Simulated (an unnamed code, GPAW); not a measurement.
## Ga2SSe monolayer: simulated STM images

Wanted: filled- and empty-state images of Ga2SSe monolayer, with its work function.

Method: unnamed-code plane waves; layer without images along its normal, relaxation of atoms and in-plane cell, in the first sound run; inputs show where later runs differ, in GPAW 26.7.0 and the unnamed code.

### 1. The starting structure

The cell holds 4 atoms: 1 Se, 2 Ga and 1 S. Cell: a = 3.705 Å, b = 3.705 Å, c = 18.480 Å, α = 90.0°, β = 90.0°, γ = 120.0°. Vacuum lies along c.

As a file:

```cif
data_structure
_symmetry_space_group_name_H-M 'P 1'
_symmetry_Int_Tables_number 1
_cell_length_a 3.7050
_cell_length_b 3.7050
_cell_length_c 18.4797
_cell_angle_alpha 90.000
_cell_angle_beta 90.000
_cell_angle_gamma 120.000
_cell_volume 219.69
loop_
_atom_site_label
_atom_site_type_symbol
_atom_site_fract_x
_atom_site_fract_y
_atom_site_fract_z
_atom_site_occupancy
Se1 Se 0.33333 0.66667 0.37879 1
Ga2 Ga 0.00000 0.00000 0.44343 1
Ga3 Ga 0.00000 0.00000 0.57547 1
S4 S 0.33333 0.66667 0.62121 1
```

### 2. Relaxing the atoms

Forces are removed first; all later runs use this geometry.

input.yaml reads:

```yaml
crystal:
  lattice:
    - [3.705, 0.0, 0.0]
    - [-1.8525, 3.208624121, 0.0]
    - [0.0, 0.0, 18.4796752993]
  atoms:
    - { symbol: Se, position: [0.3333333333, 0.6666666667, 0.3787945344] }
    - { symbol: Ga, position: [0.0, 0.0, 0.4434329971] }
    - { symbol: Ga, position: [0.0, 0.0, 0.575469949] }
    - { symbol: S, position: [0.3333333333, 0.6666666667, 0.6212054656] }
  periodic: [true, true, false]
kpoints:
  mp_grid: { grid: [9, 9, 1] }
hamiltonian:
  xc: pbe
scf:
  occupations: { method: fermi_dirac, width: 0.05 }
relax:
  f_tol: 0.01
  max_steps: 90
  cell: {}
```

Started as:

```sh
$ dft run input.yaml --threads 4 --pin off --max-ram 8192MiB --backend cpu --events-out ev --progress --plain --runs-dir out
```

Numbers of over 12 decimals in the logs are rounded to 6 here.

Output:

```text
Warning: crystal.periodic: the lattice vector that does not repeat stood 0.000° off the slab's normal, 18.480 Å along it as the deck builds it. The run solves the slab on a vector along the normal, 32.759 Å long, with every atom where it was (on the deck's vector they left 14.00 Å outside them, and the widest stretch free of ions among them is 2.44 Å). A fractional position that the run reports is one of the run's ce [...]
crystal.periodic: the lattice vector that does not repeat stood 0.000° off the slab's normal, 18.480 Å along it as the deck builds it. The run solves the slab on a vector along the normal, 32.759 Å long, with every atom where it was (on the deck's vector they left 14.00 Å outside them, and the widest stretch free of ions among them is 2.44 Å). A fractional position that the run reports is one of the run's cell, which [...]
Engine: dft, x86_64-unknown-linux-gnu
Pseudopotentials: kind: paw
Pseudopotential: Se, paw, valence charge 16, recommended cutoff 420 eV (normal), Se.paw
Pseudopotential: Ga, paw, valence charge 13, recommended cutoff 420 eV (normal), Ga.paw
Pseudopotential: S, paw, valence charge 6, recommended cutoff 420 eV (normal), S.paw
Functional definition: PBE
  parameter kappa = 0.804
  parameter beta = 0.066725
  exchange = pbe_x(kappa = kappa, mu = beta*pi^2/3)
  correlation = pbe_c(beta = beta)
Crystal: 4 atoms, lattice volume = 389.442 Å³
Basis set: ecut = 420 eV, 7609 PW (Γ), exchange–correlation on 50×50×450 points (8 copies of the dense FFT grid, shifted against one another)
Bands: 29, of which v1, the nominal top of the filled ones, is band 24 counted from 1 (23 counted from 0)
Symmetry: 6 space group operations
Space group: P3m1 (ITA 156), of the structure as read, at distance tolerance 7.3e-5 Å
k-points: 12 of 81 (time reversal used)
Non-local potential: Se, projectors of the file, l = 0: 2, l = 1: 2, l = 2: 3, l = 3: 1
Non-local potential: Ga, projectors of the file, l = 0: 2, l = 1: 2, l = 2: 3, l = 3: 1
Non-local potential: S, projectors of the file, l = 0: 2, l = 1: 2, l = 2: 2
PAW form: soft (Blöchl's): semilocal exchange-correlation on the pseudo side does not see the compensation charge
PAW one-centre angular grid: Se, 590 points (default); XC on 64 Gauss nodes
PAW one-centre angular grid: Ga, 590 points (default); XC on 64 Gauss nodes
PAW one-centre angular grid: S, 110 points (default); XC on 64 Gauss nodes
Initial density: superposition of atomic densities (neutral atoms: chi_scale 0, normalization atom), corrected by the library's trained network
Initial wavefunctions: pseudopotential atomic-orbital guess
Functional: x = pbe(κ = 0.804, μ = 0.219515), c = pbe(β = 0.066725)
SCF iter   1: F=—  HF=-13939.478414 eV  |F-HF|=—  |Δ(HF+E_count)|=         —  Δρ=1.05e-3  dr2=1.81e-2  ethr=1.77e-3  ⟨swp⟩=10.8  Hψ=2124  notcnv=0
preconditioner: auto → Resta (q_TF=auto, 1.925 Å⁻¹)  ε∞=1.7  [insulator: Δε(μ)=1.592 eV  Ē_g=14.386 eV  σ=0.050 eV  W_gap=1.00  n_scr=20 (ndim 8)  ℏωp=11.6 eV  f_vac=0.751  D(μ)=0.00/eV (n_scr^D=0)  ε∞_Penn≈1.7  vacuum switching on, ρ_ref=1.5e-2 e/Å³]
SCF iter   2: F=—  HF=-13939.481217 eV  |F-HF|=—  |Δ(HF+E_count)|=   2.80e-3  Δρ=8.85e-4  dr2=3.77e-2  ethr=3.78e-5  ⟨swp⟩=3.4  Hψ=811  notcnv=0  defer=8
SCF iter   3: F=—  HF=-13939.476988 eV  |F-HF|=—  |Δ(HF+E_count)|=   4.23e-3  Δρ=2.91e-4  dr2=8.98e-4  ethr=3.78e-5  ⟨swp⟩=3.1  Hψ=481  notcnv=0  defer=9
SCF iter   4: F=—  HF=-13939.477457 eV  |F-HF|=—  |Δ(HF+E_count)|=   4.69e-4  Δρ=1.19e-4  dr2=9.51e-5  ethr=1.87e-6  ⟨swp⟩=3.8  Hψ=730  notcnv=0  defer=8
SCF iter   5: F=—  HF=-13939.477518 eV  |F-HF|=—  |Δ(HF+E_count)|=   6.09e-5  Δρ=4.87e-5  dr2=9.42e-6  ethr=1.98e-7  ⟨swp⟩=2.9  Hψ=734  notcnv=0  defer=8
SCF iter   6: F=—  HF=-13939.477537 eV  |F-HF|=—  |Δ(HF+E_count)|=   1.86e-5  Δρ=1.37e-5  dr2=1.36e-6  ethr=1.96e-8  ⟨swp⟩=2.6  Hψ=587  notcnv=0  defer=8
SCF iter   7: F=—  HF=-13939.477537 eV  |F-HF|=—  |Δ(HF+E_count)|=   6.78e-7  Δρ=5.02e-6  dr2=1.04e-7  ethr=2.83e-9  ⟨swp⟩=2.8  Hψ=567  notcnv=0  defer=8
SCF iter   8: F=-13939.477538 eV  HF=-13939.477538 eV  |F-HF|=1.44e-8  |Δ(HF+E_count)|=   1.59e-7  Δρ=1.33e-6  dr2=1.01e-8  ethr=2.08e-10  ⟨swp⟩=6.0  Hψ=1564  notcnv=0
SCF 1 converged in 8 iterations: F = -13939.477538 eV  dr2 = 1.01e-8
  greatest PAW one-centre occupation: 1.000 electrons in one spin orbital (limit 2), on the Se atom at site 0 (counted from 0), in its partial waves of l = 2
relax step   1: F+E_penalty+E_count = -13939.47753760 eV  Δ(F+E_penalty+E_count) = +0.000e0 eV  max|allowed force component| = 1.463e0 eV/Å  Δτ_max = 0.0000 Å  P = +2.995 N/m  Ω = 389.442 Å³  fix = [c, alpha, beta]  reactions: c +0.000 N/m  (8 SCF iters, dr2 threshold 1.00e-7 eV, accepted)
Crystal: 4 atoms, lattice volume = 387.078 Å³
Basis set: ecut = 420 eV, 7573 PW (Γ), exchange–correlation on 50×50×450 points (8 copies of the dense FFT grid, shifted against one another)
Initial density: handed on by an earlier stage of this run
Initial wavefunctions: those handed on with the density
iter 1 solved again at ethr=2.10e-4 eV; its pass at ethr=3.10e-3 eV (dr2=1.01e-1 eV) is discarded
SCF iter   1: F=—  HF=-13939.649205 eV  |F-HF|=—  |Δ(HF+E_count)|=         —  Δρ=3.24e-3  dr2=9.94e-2  ethr=2.10e-4  ⟨swp⟩=2.0  Hψ=2114  notcnv=0
preconditioner: auto → Resta (q_TF=auto, 1.927 Å⁻¹)  ε∞=1.7  [insulator: Δε(μ)=1.997 eV  Ē_g=14.208 eV  σ=0.050 eV  W_gap=1.00  n_scr=20 (ndim 8)  ℏωp=11.6 eV  f_vac=0.744  D(μ)=0.00/eV (n_scr^D=0)  ε∞_Penn≈1.7  vacuum switching on, ρ_ref=1.5e-2 e/Å³]
SCF iter   2: F=—  HF=-13939.646188 eV  |F-HF|=—  |Δ(HF+E_count)|=   3.02e-3  Δρ=2.35e-3  dr2=1.22e-1  ethr=2.07e-4  ⟨swp⟩=5.2  Hψ=667  notcnv=0  defer=2
SCF iter   3: F=—  HF=-13939.633703 eV  |F-HF|=—  |Δ(HF+E_count)|=   1.25e-2  Δρ=1.33e-3  dr2=1.84e-2  ethr=2.07e-4  ⟨swp⟩=4.5  Hψ=625  notcnv=0  defer=10
SCF iter   4: F=—  HF=-13939.631336 eV  |F-HF|=—  |Δ(HF+E_count)|=   2.37e-3  Δρ=7.33e-4  dr2=1.80e-3  ethr=3.82e-5  ⟨swp⟩=3.3  Hψ=673  notcnv=0  defer=10
SCF iter   5: F=—  HF=-13939.631179 eV  |F-HF|=—  |Δ(HF+E_count)|=   1.56e-4  Δρ=2.05e-4  dr2=1.11e-4  ethr=3.76e-6  ⟨swp⟩=2.2  Hψ=507  notcnv=0  defer=10
SCF iter   6: F=—  HF=-13939.631255 eV  |F-HF|=—  |Δ(HF+E_count)|=   7.57e-5  Δρ=5.42e-5  dr2=1.05e-5  ethr=2.32e-7  ⟨swp⟩=2.5  Hψ=635  notcnv=0  defer=10
SCF iter   7: F=—  HF=-13939.631257 eV  |F-HF|=—  |Δ(HF+E_count)|=   2.19e-6  Δρ=1.29e-5  dr2=7.12e-7  ethr=2.20e-8  ⟨swp⟩=3.1  Hψ=636  notcnv=0  defer=10
SCF iter   8: F=-13939.631257 eV  HF=-13939.631257 eV  |F-HF|=2.12e-8  |Δ(HF+E_count)|=   7.99e-8  Δρ=5.07e-6  dr2=7.51e-8  ethr=8.33e-10  ⟨swp⟩=6.2  Hψ=1629  notcnv=0
SCF 2 converged in 8 iterations: F = -13939.631257 eV  dr2 = 7.51e-8
relax step   2: F+E_penalty+E_count = -13939.63125723 eV  Δ(F+E_penalty+E_count) = -1.537e-1 eV  max|allowed force component| = 2.365e-1 eV/Å  Δτ_max = 0.1620 Å  P = +0.922 N/m  Ω = 387.078 Å³  energy of the carried Pulay correction = +1.102e-4 eV  fix = [c, alpha, beta]  reactions: c +0.000 N/m  (8 SCF iters, dr2 threshold 4.00e-7 eV, accepted)
Crystal: 4 atoms, lattice volume = 391.369 Å³
Basis set: ecut = 420 eV, 7681 PW (Γ), exchange–correlation on 50×50×450 points (8 copies of the dense FFT grid, shifted against one another)
iter 1 solved again at ethr=1.59e-5 eV; its pass at ethr=3.10e-3 eV (dr2=7.62e-3 eV) is discarded
SCF iter   1: F=—  HF=-13939.639098 eV  |F-HF|=—  |Δ(HF+E_count)|=         —  Δρ=5.61e-4  dr2=7.49e-3  ethr=1.59e-5  ⟨swp⟩=2.2  Hψ=2109  notcnv=0
preconditioner: auto → Resta (q_TF=auto, 1.923 Å⁻¹)  ε∞=1.7  [insulator: Δε(μ)=2.061 eV  Ē_g=14.184 eV  σ=0.050 eV  W_gap=1.00  n_scr=20 (ndim 8)  ℏωp=11.6 eV  f_vac=0.746  D(μ)=0.00/eV (n_scr^D=0)  ε∞_Penn≈1.7  vacuum switching on, ρ_ref=1.5e-2 e/Å³]
SCF iter   2: F=—  HF=-13939.640133 eV  |F-HF|=—  |Δ(HF+E_count)|=   1.04e-3  Δρ=7.37e-4  dr2=1.90e-2  ethr=1.56e-5  ⟨swp⟩=3.8  Hψ=516  notcnv=0  recentre
SCF iter   3: F=—  HF=-13939.638181 eV  |F-HF|=—  |Δ(HF+E_count)|=   1.95e-3  Δρ=3.52e-4  dr2=1.05e-3  ethr=1.56e-5  ⟨swp⟩=3.1  Hψ=538  notcnv=0  defer=4
SCF iter   4: F=—  HF=-13939.637986 eV  |F-HF|=—  |Δ(HF+E_count)|=   1.95e-4  Δρ=7.08e-5  dr2=1.69e-5  ethr=2.18e-6  ⟨swp⟩=2.3  Hψ=588  notcnv=0  defer=5
SCF iter   5: F=—  HF=-13939.638034 eV  |F-HF|=—  |Δ(HF+E_count)|=   4.81e-5  Δρ=2.44e-5  dr2=3.30e-6  ethr=3.52e-8  ⟨swp⟩=3.0  Hψ=718  notcnv=0  defer=5
SCF iter   6: F=-13939.638034 eV  HF=-13939.638034 eV  |F-HF|=2.98e-9  |Δ(HF+E_count)|=   1.20e-7  Δρ=8.81e-6  dr2=3.34e-7  ethr=8.33e-10  ⟨swp⟩=4.9  Hψ=1898  notcnv=0
SCF 3 converged in 6 iterations: F = -13939.638034 eV  dr2 = 3.34e-7
relax step   3: F+E_penalty+E_count = -13939.63803399 eV  Δ(F+E_penalty+E_count) = -6.777e-3 eV  max|allowed force component| = 5.951e-2 eV/Å  Δτ_max = 0.0159 Å  P = +0.285 N/m  Ω = 391.369 Å³  energy of the carried Pulay correction = -8.933e-5 eV  fix = [c, alpha, beta]  reactions: c +0.000 N/m  (6 SCF iters, dr2 threshold 4.00e-7 eV, accepted)
[...]
relax step   4: F+E_penalty+E_count = -13939.63850596 eV  Δ(F+E_penalty+E_count) = -4.720e-4 eV  max|allowed force component| = 1.589e-2 eV/Å  Δτ_max = 0.0012 Å  P = +0.065 N/m  Ω = 392.718 Å³  energy of the carried Pulay correction = -1.516e-4 eV  fix = [c, alpha, beta]  reactions: c +0.000 N/m  (5 SCF iters, dr2 threshold 2.21e-7 eV, accepted)
[...]
relax step   5: F+E_penalty+E_count = -13939.63852458 eV  Δ(F+E_penalty+E_count) = -1.862e-5 eV  max|allowed force component| = 6.248e-4 eV/Å  Δτ_max = 0.0009 Å  P = +0.001 N/m  Ω = 393.169 Å³  energy of the carried Pulay correction = -1.724e-4 eV  fix = [c, alpha, beta]  reactions: c +0.000 N/m  (6 SCF iters, dr2 threshold 1.58e-8 eV, accepted)
Initial wavefunctions: pseudopotential atomic-orbital guess (no wavefunctions were taken with the density)
iter 1 solved again at ethr=5.52e-7 eV; its pass at ethr=3.10e-3 eV (dr2=2.65e-4 eV) is discarded
SCF iter   1: F=—  HF=-13939.633760 eV  |F-HF|=—  |Δ(HF+E_count)|=         —  Δρ=1.21e-4  dr2=1.24e-6  ethr=5.52e-7  ⟨swp⟩=4.6  Hψ=3339  notcnv=0
preconditioner: auto → Resta (q_TF=auto, 1.922 Å⁻¹)  ε∞=1.7  [insulator: Δε(μ)=2.026 eV  Ē_g=14.166 eV  σ=0.050 eV  W_gap=1.00  n_scr=20 (ndim 8)  ℏωp=11.5 eV  f_vac=0.745  D(μ)=0.00/eV (n_scr^D=0)  ε∞_Penn≈1.7  vacuum switching on, ρ_ref=1.5e-2 e/Å³]
SCF iter   2: F=—  HF=-13939.636891 eV  |F-HF|=—  |Δ(HF+E_count)|=   3.13e-3  Δρ=6.05e-5  dr2=4.13e-7  ethr=2.59e-9  ⟨swp⟩=3.5  Hψ=841  notcnv=0
SCF iter   3: F=—  HF=-13939.638507 eV  |F-HF|=—  |Δ(HF+E_count)|=   1.62e-3  Δρ=1.30e-5  dr2=9.86e-7  ethr=8.60e-10  ⟨swp⟩=3.2  Hψ=659  notcnv=0  recentre
SCF iter   4: F=—  HF=-13939.638660 eV  |F-HF|=—  |Δ(HF+E_count)|=   1.53e-4  Δρ=3.97e-6  dr2=1.29e-7  ethr=8.60e-10  ⟨swp⟩=3.2  Hψ=580  notcnv=0
SCF iter   5: F=—  HF=-13939.638691 eV  |F-HF|=—  |Δ(HF+E_count)|=   3.08e-5  Δρ=5.86e-7  dr2=3.13e-9  ethr=2.68e-10  ⟨swp⟩=2.3  Hψ=470  notcnv=0
SCF iter   6: F=—  HF=-13939.638692 eV  |F-HF|=—  |Δ(HF+E_count)|=   1.07e-6  Δρ=2.41e-7  dr2=3.27e-10  ethr=6.52e-12  ⟨swp⟩=3.2  Hψ=707  notcnv=0
SCF iter   7: F=—  HF=-13939.638692 eV  |F-HF|=—  |Δ(HF+E_count)|=   7.35e-8  Δρ=1.05e-7  dr2=5.98e-11  ethr=1.00e-12  ⟨swp⟩=2.4  Hψ=516  notcnv=0
SCF iter   8: F=-13939.638692 eV  HF=-13939.638692 eV  |F-HF|=1.14e-8  |Δ(HF+E_count)|=   1.29e-7  Δρ=3.02e-8  dr2=3.69e-12  ethr=1.00e-12  ⟨swp⟩=8.8  Hψ=2140  notcnv=0
SCF 6 converged in 8 iterations: F = -13939.638692 eV  dr2 = 3.69e-12
relax step   6: F+E_penalty+E_count = -13939.63869196 eV  Δ(F+E_penalty+E_count) = -1.674e-4 eV  max|allowed force component| = 5.977e-4 eV/Å  Δτ_max = 0.0000 Å  P = -0.000 N/m  Ω = 393.169 Å³  fix = [c, alpha, beta]  reactions: c -0.000 N/m  stress off target by 4.50e-4 N/m on what of the cell is left free  SCF on the basis re-selected at this cell (its energy is not comparable with the rows above)  (8 SCF iters)
basis re-selected at this cell: Δ(F+E_penalty+E_count) = -1.674e-4 eV, ΔP = -0.001 N/m vs the last step (what re-selecting the basis moved, of the pressure what is left beyond the Pulay correction that the steps carried, after the strain that the cell walked since its last selection, with what the two solves' SCF thresholds leave and, on support functions, any second-order correction that the steps lacked; it is no m [...]
SCF converged after 8 iterations
Free energy (F): -13939.638692 eV
Harris-Foulkes:  -13939.638692 eV  (|F-HF|=1.14e-8)
Internal energy: -13939.638692 eV  (E = F + TS)
E sigma→0 (E₀):  -13939.638692 eV
Fermi energy:    -4.944378 eV
--- Per-component energies (eV) ---
  E_band       = -1128.210899
  E_kinetic    = 454.352549
  E_local      = -112374.372302  (includes V_loc(G=0)·N_el)
  E_nonlocal   = 282.658327
  E_hartree    = 55709.112010
  E_xc         = -338.168258
  E_vxc        = -299.717962  (∫ρ·V_xc dr)
  E_paw        = -6489.770806  (= ΣΔE_a)
  E_vpaw       = -609.354697  (= ΣTr[D̂ρ^β])
  E_aug_tail   = -0.000792  (compensation charges beyond the density's cutoff)
  E_ewald      = 48816.550580
  E_smearing   = -0.000000  (= −TS)
  E_closure    = 0.000000  (closes the sum)
  Σ components = -13939.638692   (vs F -13939.638692, Δ=0.00e0)
--- Forces (eV/Å), atoms counted from 1 ---
  atom   1  Se     0.00000000     0.00000000    -0.00059759
  atom   2  Ga    -0.00000000    -0.00000000     0.00012499
  atom   3  Ga    -0.00000000    -0.00000000     0.00030291
  atom   4  S      0.00000000     0.00000000     0.00017003
  max |Σ_I F_I| component: 3.33e-7 eV/Å
--- 2D stress c σ (N/m, compression-positive) ---
       -0.000450      -0.000000       0.000000
       -0.000000      -0.000450      -0.000000
        0.000000      -0.000000      -0.000000
  P = ½ c Tr σ = -0.0004 N/m
--- Relaxed structure (5 steps of the walk, 5 accepted, 1 SCFs on fresh bases) ---
  F+E_penalty+E_count = -13939.63869196 eV   max|allowed force component| = 5.977e-4 eV/Å   (the final SCF, on the basis selected at the relaxed cell)
  cell:  # Å, volume = 393.1694 Å³
    - [3.722690, 0.0, 0]
    - [-1.861345, 3.223944, 0]
    - [0, 0, 32.759351]
  atoms:
    - { symbol: Se, position: [0.333333, 0.666667, 0.211337] }
    - { symbol: Ga, position: [-2.043213895015991e-18, 3.700743415201777e-17, 0.248340] }
    - { symbol: Ga, position: [-1.0236395409370735e-18, 3.700743415201777e-17, 0.323722] }
    - { symbol: S, position: [0.333333, 0.666667, 0.355473] }
```

Wall time 23 s (4 threads of Intel Xeon Platinum 8175M at 2.50GHz (Skylake/Cascade Lake), shared host); peak memory 0.76 GiB; 74 s of CPU time.

Step by step:

| step | energy less that of the first step (eV) | largest force component (eV/Å) | volume (Å³) |
| --- | --- | --- | --- |
| 1 | 0.0000 | 1.4628 | 389.44 |
| 2 | -0.1537 | 0.2365 | 387.08 |
| 3 | -0.1605 | 0.0595 | 391.37 |
| 4 | -0.1610 | 0.0159 | 392.72 |
| 5 | -0.1610 | 0.0006 | 393.17 |
| 6* | -0.1612 | 0.0006 | 393.17 |

Relaxation steps marked * repeat the geometry before them on a plane-wave basis chosen anew for their cell, so energy and pressure can jump there.

The run keeps the 6 symmetry operations that it works with, so distortions that break them were not tested.

| cell as run | before | after | change |
| --- | --- | --- | --- |
| a (Å) | 3.705 | 3.723 | +0.5 % |
| b (Å) | 3.705 | 3.723 | +0.5 % |

The atoms that moved most (Å, along periodic axes as changes of fractional coordinates times the final cell, across vacuum about the mean position):

| atom | dx | dy | dz | length |
| --- | --- | --- | --- | --- |
| S4 | 0.000 | 0.000 | 0.165 | 0.165 |
| Se1 | 0.000 | 0.000 | -0.077 | 0.077 |
| Ga2 | 0.000 | 0.000 | -0.059 | 0.059 |
| Ga3 | 0.000 | 0.000 | -0.030 | 0.030 |

The relaxed structure:

```xyz
4
Lattice="3.7227 0.0000 0.0000 -1.8613 3.2239 0.0000 0.0000 0.0000 32.7594" Properties=species:S:1:pos:R:3
Se    0.0000    2.1493    6.9233
Ga    0.0000    0.0000    8.1354
Ga    0.0000    0.0000   10.6049
S     0.0000    2.1493   11.6451
```

This step gave:

```
free energy         : -13939.6387 eV
gap by band count   : 2.026 eV
symmetry operations : 6
```

The relaxation lowered the energy of the cell by 0.161 eV.

(Part 1 of 3 ends here.)

[Logs are printed without paths, hosts, clocks, repeated set-up lines and the standing remarks that a program may print on its own settings, such as how far it seeks lower states.]

[Hosts, paths, dates, database ids (printed as entryN), source tags and the programs' standing remarks are cut or masked in the printed files.]
